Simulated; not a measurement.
## 2H-WSSe bilayer (AA) in a perpendicular field

What dipole does a perpendicular field induce in the 2H-WSSe bilayer (AA), and does the gap follow? A positive field points along +c.

Main program and level: unnamed code; plane-wave DFT, PBE-D3(BJ), built-in PAW (set soft_1); PAW set soft_1, in the first sound run; inputs show where later runs differ.

## Step 1: Starting point

The cell holds 6 atoms: 2 Se, 2 W and 2 S. Cell: a = 3.250 Å, b = 3.250 Å, c = 51.560 Å, α = 90.0°, β = 90.0°, γ = 120.0°. Regions: layer 1: 2H-WSSe, 3 atoms (1 Se, 1 W and 1 S); layer 2: 2H-WSSe, 3 atoms (1 Se, 1 W and 1 S). Vacuum lies along c.

Coordinates:

```cif
data_structure
_symmetry_space_group_name_H-M 'P 1'
_symmetry_Int_Tables_number 1
_cell_length_a 3.2500
_cell_length_b 3.2500
_cell_length_c 51.5596
_cell_angle_alpha 90.000
_cell_angle_beta 90.000
_cell_angle_gamma 120.000
_cell_volume 471.64
loop_
_atom_site_label
_atom_site_type_symbol
_atom_site_fract_x
_atom_site_fract_y
_atom_site_fract_z
_atom_site_occupancy
Se1 Se 0.33333 0.66667 0.40051 1
W2 W 0.00000 0.00000 0.43757 1
S3 S 0.33333 0.66667 0.47042 1
Se4 Se 0.33333 0.66667 0.52958 1
W5 W 0.00000 0.00000 0.56664 1
S6 S 0.33333 0.66667 0.59949 1
```

## Step 2: Relaxing the slab

The starting cell is a guess, so the in-plane lattice and the atoms are relaxed first, with the slab cut off from its images along the normal.

input.yaml

```yaml
crystal:
  lattice:
    - [3.25, 0.0, 0.0]
    - [-1.625, 2.8145825623, 0.0]
    - [0.0, 0.0, 51.5596256159]
  atoms:
    - { symbol: Se, position: [0.3333333333, 0.6666666667, 0.400507175] }
    - { symbol: W, position: [0.0, 0.0, 0.4375656275] }
    - { symbol: S, position: [0.3333333333, 0.6666666667, 0.4704225936] }
    - { symbol: Se, position: [0.3333333333, 0.6666666667, 0.5295774064] }
    - { symbol: W, position: [0.0, 0.0, 0.5666358588] }
    - { symbol: S, position: [0.3333333333, 0.6666666667, 0.599492825] }
  periodic: [true, true, false]
kpoints:
  mp_grid: { grid: [12, 12, 1] }
hamiltonian:
  xc: pbe
  dispersion: d3bj
  pseudopotentials: { kind: paw, paw: { folder: soft_1 } }
scf:
  occupations: { method: fermi_dirac, width: 0.05 }
  convergence: { dr2_threshold: 1.0e-09 }
relax:
  f_tol: 0.004
  max_steps: 90
  cell: {}
output:
  write_potential: true
  write_density: true
  volumetric_format: npy
```

Started as:

```bash
dft run input.yaml --threads 4 --pin off --max-ram 6144MiB --backend cpu --events-out ev --progress --plain --runs-dir out
```

Numbers of over 12 decimals in the logs are rounded to 6 here.

Log:

```text
Warning: relax.cell: scf.convergence.dr2_threshold = 1e-9 eV is looser than the 1.46180155347e-10 eV advised for a relaxation that steers and ends on the stress (1e-10 eV for each atom of the cell: 6, times the square of relax.cell.stress_2d_tol = 0.05 N/m over 20.3 Å (the atoms' height at the walk's start and 5 Å past either face), 2.468e-2 GPa, over a crystal's default 0.05). What an SCF threshold leaves in a stress goes as its square root, and in the free energy as the threshold itself, and one threshold admits the most on a small cell: [figures from the program's tests cut] Set scf.convergence.dr2_threshold to 1.46180155347e-10 eV or tighter. [rest of the remark cut]
Engine: dft, x86_64-unknown-linux-gnu
Pseudopotentials: kind: paw
Pseudopotential: Se, paw, valence charge 16, recommended cutoff 420 eV (normal), soft_1/Se.paw
Pseudopotential: W, paw, valence charge 14, recommended cutoff 420 eV (normal), soft_1/W.paw
Pseudopotential: S, paw, valence charge 6, recommended cutoff 420 eV (normal), soft_1/S.paw
Functional definition: PBE
  parameter kappa = 0.804
  parameter beta = 0.066725
  exchange = pbe_x(kappa = kappa, mu = beta*pi^2/3)
  correlation = pbe_c(beta = beta)
Crystal: 6 atoms, lattice volume = 471.636 Å³
Basis set: ecut = 420 eV, 9425 PW (Γ), exchange–correlation on 48×48×720 points (8 copies of the dense FFT grid, shifted against one another)
Bands: 44, of which v1, the nominal top of the filled ones, is band 36 counted from 1 (35 counted from 0)
Symmetry: 6 space group operations
Space group: P3m1 (ITA 156), of the structure as read, at distance tolerance 7.8e-5 Å
k-points: 19 of 144 (time reversal used)
Non-local potential: Se, projectors of the file, l = 0: 2, l = 1: 2, l = 2: 3, l = 3: 1
Non-local potential: W, projectors of the file, l = 0: 3, l = 1: 2, l = 2: 2, l = 3: 1
Non-local potential: S, projectors of the file, l = 0: 2, l = 1: 2, l = 2: 1
PAW form: soft (Blöchl's): semilocal exchange-correlation on the pseudo side does not see the compensation charge
PAW one-centre angular grid: Se, 590 points (default); XC on 64 Gauss nodes
PAW one-centre angular grid: W, 590 points (default); XC on 64 Gauss nodes
PAW one-centre angular grid: S, 110 points (default); XC on 64 Gauss nodes
Initial density: superposition of atomic densities (neutral atoms: chi_scale 0, normalization atom)
Initial wavefunctions: pseudopotential atomic-orbital guess
Functional: x = pbe(κ = 0.804, μ = 0.219515), c = pbe(β = 0.066725)
SCF iter   1: F=—  HF=-33520.006933 eV  |F-HF|=—  |Δ(HF+E_count)|=         —  Δρ=2.02e-2  dr2=3.35e0  ethr=3.10e-3  ⟨swp⟩=17.9  Hψ=5543  notcnv=0
preconditioner: auto → Resta (q_TF=auto, 1.995 Å⁻¹)  ε∞=2.6  [insulator: Δε(μ)=1.053 eV  Ē_g=8.076 eV  σ=0.050 eV  W_gap=1.00  n_scr=32 (ndim 8)  ℏωp=10.3 eV  f_vac=0.727  D(μ)=0.00/eV (n_scr^D=0)  ε∞_Penn≈2.6  vacuum switching on, ρ_ref=4.7e-3 e/Å³]
SCF iter   2: F=—  HF=-33519.727888 eV  |F-HF|=—  |Δ(HF+E_count)|=   2.79e-1  Δρ=1.36e-2  dr2=3.56e1  ethr=3.10e-3  ⟨swp⟩=4.3  Hψ=1747  notcnv=0  defer=41  recentre
preconditioner: auto → LDOS  [metal: Δε(μ)=0.096 eV  Ē_g=7.710 eV  σ=0.050 eV  W_gap=0.44  n_scr=32 (ndim 8)  ℏωp=10.3 eV  f_vac=0.727  D(μ)=5.47/eV (n_scr^D=22)  β→1.0]
SCF iter   3: F=—  HF=-33519.471590 eV  |F-HF|=—  |Δ(HF+E_count)|=   2.56e-1  Δρ=1.26e-2  dr2=1.15e0  ethr=3.10e-3  ⟨swp⟩=3.9  Hψ=1401  notcnv=0  defer=21
SCF iter   4: F=—  HF=-33519.292240 eV  |F-HF|=—  |Δ(HF+E_count)|=   1.79e-1  Δρ=3.68e-3  dr2=7.52e-1  ethr=1.60e-3  ⟨swp⟩=3.3  Hψ=1468  notcnv=0  defer=32
SCF iter   5: F=—  HF=-33519.303801 eV  |F-HF|=—  |Δ(HF+E_count)|=   1.16e-2  Δρ=4.46e-3  dr2=8.41e-1  ethr=1.04e-3  ⟨swp⟩=4.8  Hψ=1685  notcnv=0  defer=34
SCF iter   6: F=—  HF=-33519.246696 eV  |F-HF|=—  |Δ(HF+E_count)|=   5.71e-2  Δρ=2.39e-3  dr2=1.27e-1  ethr=1.04e-3  ⟨swp⟩=2.4  Hψ=1233  notcnv=0  defer=29
SCF iter   7: F=—  HF=-33519.234487 eV  |F-HF|=—  |Δ(HF+E_count)|=   1.22e-2  Δρ=6.75e-4  dr2=1.11e-2  ethr=1.76e-4  ⟨swp⟩=2.9  Hψ=1315  notcnv=0  defer=29
SCF iter   8: F=—  HF=-33519.235154 eV  |F-HF|=—  |Δ(HF+E_count)|=   6.67e-4  Δρ=3.54e-4  dr2=6.00e-3  ethr=1.54e-5  ⟨swp⟩=2.9  Hψ=1365  notcnv=0  defer=29
SCF iter   9: F=—  HF=-33519.235025 eV  |F-HF|=—  |Δ(HF+E_count)|=   1.29e-4  Δρ=1.76e-4  dr2=3.74e-3  ethr=8.34e-6  ⟨swp⟩=2.0  Hψ=963  notcnv=0  defer=29
SCF iter  10: F=—  HF=-33519.234789 eV  |F-HF|=—  |Δ(HF+E_count)|=   2.36e-4  Δρ=1.74e-4  dr2=8.24e-4  ethr=5.19e-6  ⟨swp⟩=2.4  Hψ=1045  notcnv=0  defer=29
SCF iter  11: F=—  HF=-33519.234640 eV  |F-HF|=—  |Δ(HF+E_count)|=   1.49e-4  Δρ=8.69e-5  dr2=3.79e-4  ethr=1.14e-6  ⟨swp⟩=2.9  Hψ=1240  notcnv=0  defer=29
SCF iter  12: F=—  HF=-33519.234613 eV  |F-HF|=—  |Δ(HF+E_count)|=   2.73e-5  Δρ=6.37e-5  dr2=3.44e-5  ethr=5.26e-7  ⟨swp⟩=2.6  Hψ=1094  notcnv=0  defer=29
SCF iter  13: F=—  HF=-33519.234619 eV  |F-HF|=—  |Δ(HF+E_count)|=   5.89e-6  Δρ=2.16e-5  dr2=3.39e-6  ethr=4.78e-8  ⟨swp⟩=3.1  Hψ=1329  notcnv=0  defer=29
SCF iter  14: F=—  HF=-33519.234508 eV  |F-HF|=—  |Δ(HF+E_count)|=   1.10e-4  Δρ=8.86e-6  dr2=3.49e-6  ethr=4.71e-9  ⟨swp⟩=3.4  Hψ=1570  notcnv=0  defer=29
SCF iter  15: F=—  HF=-33519.234508 eV  |F-HF|=—  |Δ(HF+E_count)|=   1.23e-7  Δρ=7.66e-6  dr2=2.84e-6  ethr=4.71e-9  ⟨swp⟩=2.7  Hψ=1084  notcnv=0  defer=29
SCF iter  16: F=—  HF=-33519.234508 eV  |F-HF|=—  |Δ(HF+E_count)|=   8.19e-8  Δρ=3.20e-6  dr2=4.68e-7  ethr=3.94e-9  ⟨swp⟩=1.8  Hψ=920  notcnv=0  defer=29
SCF iter  17: F=—  HF=-33519.234508 eV  |F-HF|=—  |Δ(HF+E_count)|=   1.25e-9  Δρ=6.81e-7  dr2=8.50e-9  ethr=6.50e-10  ⟨swp⟩=2.8  Hψ=1151  notcnv=0  defer=29
SCF iter  18: F=-33519.234508 eV  HF=-33519.234508 eV  |F-HF|=3.68e-9  |Δ(HF+E_count)|=  7.79e-10  Δρ=3.37e-7  dr2=9.13e-10  ethr=1.39e-12  ⟨swp⟩=12.1  Hψ=7682  notcnv=0
SCF 1 converged in 18 iterations: F = -33519.234508 eV  dr2 = 9.13e-10
  greatest PAW one-centre occupation: 1.000 electrons in one spin orbital (limit 2), on the Se atom at site 3 (counted from 0), in its partial waves of l = 2
relax step   1: F+E_penalty+E_count = -33519.23450804 eV  Δ(F+E_penalty+E_count) = +0.000e0 eV  max|allowed force component| = 3.055e0 eV/Å  Δτ_max = 0.0000 Å  P = -13.228 N/m  Ω = 471.636 Å³  fix = [c, alpha, beta]  reactions: c +0.000 N/m  (18 SCF iters, accepted)
Crystal: 6 atoms, lattice volume = 465.805 Å³
Basis set: ecut = 420 eV, 9281 PW (Γ), exchange–correlation on 48×48×720 points (8 copies of the dense FFT grid, shifted against one another)
Initial density: handed on by an earlier stage of this run
Initial wavefunctions: those handed on with the density
[...]
SCF iter  13: F=—  HF=-33520.375336 eV  |F-HF|=—  |Δ(HF+E_count)|=   8.16e-9  Δρ=5.59e-7  dr2=1.95e-8  ethr=1.53e-11  ⟨swp⟩=3.4  Hψ=1543  notcnv=0  defer=27
SCF iter  14: F=—  HF=-33520.375336 eV  |F-HF|=—  |Δ(HF+E_count)|=   1.11e-9  Δρ=1.80e-7  dr2=1.15e-9  ethr=1.53e-11  ⟨swp⟩=2.9  Hψ=1108  notcnv=0  defer=27
SCF iter  15: F=-33520.375336 eV  HF=-33520.375336 eV  |F-HF|=3.06e-10  |Δ(HF+E_count)|=  5.82e-11  Δρ=1.26e-7  dr2=4.49e-10  ethr=1.39e-12  ⟨swp⟩=12.7  Hψ=6057  notcnv=0
SCF 3 converged in 15 iterations: F = -33520.375336 eV  dr2 = 4.49e-10
relax step   3: F+E_penalty+E_count = -33520.37533579 eV  Δ(F+E_penalty+E_count) = -1.809e-2 eV  max|allowed force component| = 2.724e-1 eV/Å  Δτ_max = 0.1827 Å  P = -1.116 N/m  Ω = 463.702 Å³  energy of the carried Pulay correction = +4.160e-4 eV  fix = [c, alpha, beta]  reactions: c +0.000 N/m  (15 SCF iters, accepted)
[...]
relax step   4: F+E_penalty+E_count = -33520.38338204 eV  Δ(F+E_penalty+E_count) = -8.046e-3 eV  max|allowed force component| = 1.354e-1 eV/Å  Δτ_max = 0.0753 Å  P = +0.572 N/m  Ω = 461.974 Å³  energy of the carried Pulay correction = +5.076e-4 eV  fix = [c, alpha, beta]  reactions: c +0.000 N/m  (13 SCF iters, accepted)
[...]
relax step   5: F+E_penalty+E_count = -33520.38513534 eV  Δ(F+E_penalty+E_count) = -1.753e-3 eV  max|allowed force component| = 7.051e-3 eV/Å  Δτ_max = 0.0378 Å  P = +0.106 N/m  Ω = 462.265 Å³  energy of the carried Pulay correction = +4.921e-4 eV  fix = [c, alpha, beta]  reactions: c +0.000 N/m  (13 SCF iters, accepted)
[...]
relax step   6: F+E_penalty+E_count = -33520.38515245 eV  Δ(F+E_penalty+E_count) = -1.711e-5 eV  max|allowed force component| = 2.904e-3 eV/Å  Δτ_max = 0.0042 Å  P = +0.000 N/m  Ω = 462.567 Å³  energy of the carried Pulay correction = +4.761e-4 eV  fix = [c, alpha, beta]  reactions: c +0.000 N/m  (10 SCF iters, accepted)
Initial wavefunctions: pseudopotential atomic-orbital guess (no wavefunctions were taken with the density)
iter 1 solved again at ethr=7.02e-7 eV; its pass at ethr=3.10e-3 eV (dr2=5.05e-4 eV) is discarded
SCF iter   1: F=—  HF=-33520.384731 eV  |F-HF|=—  |Δ(HF+E_count)|=         —  Δρ=1.62e-5  dr2=2.67e-7  ethr=7.02e-7  ⟨swp⟩=5.8  Hψ=9229  notcnv=0
eigensolver tolerance schedule: the retry pair's looser diagonalisation over-reported the residual by 1890.96 of it (diagonalisation noise at 0.75 of the residual, at the tolerance the schedule requests for it); recorded, not acted on — ethr = c·dr2/N_el stays at c = 1.0e-1
preconditioner: auto → Resta (q_TF=auto, 2.001 Å⁻¹)  ε∞=2.5  [insulator: Δε(μ)=1.094 eV  Ē_g=8.548 eV  σ=0.050 eV  W_gap=1.00  n_scr=32 (ndim 8)  ℏωp=10.4 eV  f_vac=0.733  D(μ)=0.00/eV (n_scr^D=0)  ε∞_Penn≈2.5  vacuum switching on, ρ_ref=5.3e-3 e/Å³]
SCF iter   2: F=—  HF=-33520.384590 eV  |F-HF|=—  |Δ(HF+E_count)|=   1.41e-4  Δρ=8.54e-6  dr2=1.28e-7  ethr=3.71e-10  ⟨swp⟩=6.0  Hψ=2998  notcnv=0
SCF iter   3: F=—  HF=-33520.384590 eV  |F-HF|=—  |Δ(HF+E_count)|=   3.65e-8  Δρ=4.32e-6  dr2=5.45e-8  ethr=1.77e-10  ⟨swp⟩=3.1  Hψ=1357  notcnv=0
SCF iter   4: F=—  HF=-33520.384590 eV  |F-HF|=—  |Δ(HF+E_count)|=   9.44e-9  Δρ=1.45e-6  dr2=2.29e-8  ethr=7.57e-11  ⟨swp⟩=3.0  Hψ=1385  notcnv=0
SCF iter   5: F=—  HF=-33520.384590 eV  |F-HF|=—  |Δ(HF+E_count)|=   1.42e-9  Δρ=5.34e-7  dr2=4.64e-9  ethr=3.18e-11  ⟨swp⟩=2.7  Hψ=1167  notcnv=0
SCF iter   6: F=-33520.384590 eV  HF=-33520.384590 eV  |F-HF|=4.22e-10  |Δ(HF+E_count)|=  2.18e-11  Δρ=3.16e-7  dr2=4.92e-10  ethr=1.39e-12  ⟨swp⟩=14.6  Hψ=7409  notcnv=0
SCF 7 converged in 6 iterations: F = -33520.384590 eV  dr2 = 4.92e-10
relax step   7: F+E_penalty+E_count = -33520.38459002 eV  Δ(F+E_penalty+E_count) = +5.624e-4 eV  max|allowed force component| = 2.745e-3 eV/Å  Δτ_max = 0.0000 Å  P = +0.008 N/m  Ω = 462.567 Å³  fix = [c, alpha, beta]  reactions: c +0.000 N/m  stress off target by 8.12e-3 N/m on what of the cell is left free  SCF on the basis re-selected at this cell (its energy is not comparable with the rows above)  (6 SCF iters)
basis re-selected at this cell: Δ(F+E_penalty+E_count) = +5.624e-4 eV, ΔP = +0.008 N/m vs the last step (what re-selecting the basis moved, of the pressure what is left beyond the Pulay correction that the steps carried, after the strain that the cell walked since its last selection, with what the two solves' SCF thresholds leave and, on support functions, any second-order correction that the steps lacked; it is no m [...]
WARN: The output density's exchange-correlation potential varies sharply where the density is thin. Do not read a vacuum level from v_tot or v_xc, or from such a field of the output density. On a cell that repeats whose density bears no net charge and no dipole along the vacuum's axis use v_es (v_loc + v_h of the components); under efield.dipole_correction with no amplitude use v_es + v_field, which holds any externa [...]
SCF converged after 6 iterations
Free energy (F): -33520.384590 eV
Harris-Foulkes:  -33520.384590 eV  (|F-HF|=4.22e-10)
Internal energy: -33520.384588 eV  (E = F + TS)
E sigma→0 (E₀):  -33520.384589 eV
Entropy (-TS):   -0.000002 eV (-0.000 meV/atom)
Fermi energy:    -4.534170 eV
--- Per-component energies (eV) ---
  E_band       = -2284.076581
  E_kinetic    = 1279.080772
  E_local      = -462899.321466  (includes V_loc(G=0)·N_el)
  E_nonlocal   = -690.218900
  E_hartree    = 230777.949993
  E_xc         = -884.782963
  E_vxc        = -810.849129  (∫ρ·V_xc dr)
  E_paw        = -22632.045656  (= ΣΔE_a)
  E_vpaw       = -718.670869  (= ΣTr[D̂ρ^β])
  E_aug_tail   = -0.000425  (compensation charges beyond the density's cutoff)
  E_ewald      = 221531.155359
  E_disp       = -2.201303  (pairwise vdW)
  E_smearing   = -0.000002  (= −TS)
  E_closure    = -0.000000  (closes the sum)
  Σ components = -33520.384590   (vs F -33520.384590, Δ=0.00e0)
--- Forces (eV/Å), atoms counted from 1 ---
  atom   1  Se     0.00000000    -0.00000000    -0.00076739
  atom   2  W     -0.00000000     0.00000000     0.00185662
  atom   3  S      0.00000000     0.00000000    -0.00054878
  atom   4  Se     0.00000000    -0.00000000     0.00018554
  atom   5  W     -0.00000000     0.00000000     0.00202203
  atom   6  S      0.00000000     0.00000000    -0.00274420
  max |Σ_I F_I| component: 3.81e-6 eV/Å
--- 2D stress c σ (N/m, compression-positive) ---
        0.008123       0.000000      -0.000000
        0.000000       0.008123      -0.000000
       -0.000000      -0.000000       0.000000
  P = ½ c Tr σ = 0.0081 N/m
--- Band table (eV; the first three rows and the last of 19) ---
  k-point 0: bands = [... 32 lower, -6.2636, -6.2636, -5.8063, -5.1151, -2.7587, -2.7587, -2.5110, -2.5110, ... 4 higher]
  k-point 1: bands = [... 32 lower, -6.4185, -6.3596, -5.7883, -5.1784, -2.9555, -2.8679, -2.7120, -2.4862, ... 4 higher]
  k-point 2: bands = [... 32 lower, -6.6859, -6.5648, -5.9895, -5.4381, -3.5451, -3.0277, -2.9574, -2.6383, ... 4 higher]
  k-point 18: bands = [... 32 lower, -8.1495, -7.3770, -5.7369, -5.0575, -3.9127, -3.2292, -2.7212, -1.9746, ... 4 higher]
  the weakly bound empty levels are not read free of the cell's end (no_gap_told)
--- Relaxed structure (6 steps of the walk, 6 accepted, 1 SCFs on fresh bases) ---
  F+E_penalty+E_count = -33520.38459002 eV   max|allowed force component| = 2.745e-3 eV/Å   (the final SCF, on the basis selected at the relaxed cell)
  cell:  # Å, volume = 462.5665 Å³
    - [3.218599, 0.0, 0]
    - [-1.609300, 2.787389, 0]
    - [0, 0, 51.5596256159]
  atoms:
    - { symbol: Se, position: [0.333333, 0.666667, 0.402219] }
    - { symbol: W, position: [0, -3.700743415524894e-17, 0.435561] }
    - { symbol: S, position: [0.333333, 0.666667, 0.465453] }
    - { symbol: Se, position: [0.333333, 0.666667, 0.534792] }
    - { symbol: W, position: [0, -3.700743415524894e-17, 0.568119] }
    - { symbol: S, position: [0.333333, 0.666667, 0.598058] }
```

Run time: 2.2 min. Hardware: 4 threads of Intel Xeon Platinum 8259CL at 2.50GHz (Skylake/Cascade Lake), shared host; peak memory 1.1 GiB; 8.4 min of CPU time.

The steps of the relaxation:

```tsv
step	energy less that of the first step (eV)	largest force component (eV/Å)	volume (Å³)
1	0.0000	3.0547	471.64
2	-1.1227	0.7571	465.81
3	-1.1408	0.2723	463.70
4	-1.1489	0.1354	461.97
5	-1.1506	0.0071	462.26
6	-1.1506	0.0029	462.57
7*	-1.1501	0.0027	462.57
```

Relaxation steps marked * repeat the geometry before them on a plane-wave basis chosen anew for their cell, so energy and pressure can jump there.

The run keeps the 6 symmetry operations that it works with, so distortions that break them were not tested.

```tsv
cell as run	before	after	change
a (Å)	3.250	3.219	-1.0 %
b (Å)	3.250	3.219	-1.0 %
```

The atoms that moved most (Å, along periodic axes as changes of fractional coordinates times the final cell, across vacuum about the mean position):

```tsv
atom	dx	dy	dz	length
Se4	0.000	0.000	0.269	0.269
S3	0.000	0.000	-0.256	0.256
W2	0.000	0.000	-0.103	0.103
Se1	0.000	0.000	0.088	0.088
W5	0.000	0.000	0.076	0.076
S6	0.000	0.000	-0.074	0.074
```

Final coordinates:

```xyz
6
Lattice="3.2186 0.0000 0.0000 -1.6093 2.7874 0.0000 0.0000 0.0000 51.5596" Properties=species:S:1:pos:R:3
Se    0.0000    1.8583   20.7382
W     0.0000    0.0000   22.4573
S     0.0000    1.8583   23.9986
Se    0.0000    1.8583   27.5737
W     0.0000    0.0000   29.2920
S     0.0000    1.8583   30.8356
```

The lattice constant a goes from 3.250 to 3.219 Å.

[end of part 1 of 3]

[Logs are printed without paths, hosts, clocks, repeated set-up lines and the standing remarks that a program may print on its own settings, such as how far it seeks lower states.]

[Hosts, paths, dates, database ids (printed as entryN), source tags and the programs' standing remarks are cut or masked in the printed files.]

[Maps of the electrostatic potential energy from the program leave out the sawtooth potential of an applied field or a dipole correction, so their vacuum need not be flat; planar profiles and work functions include it.]
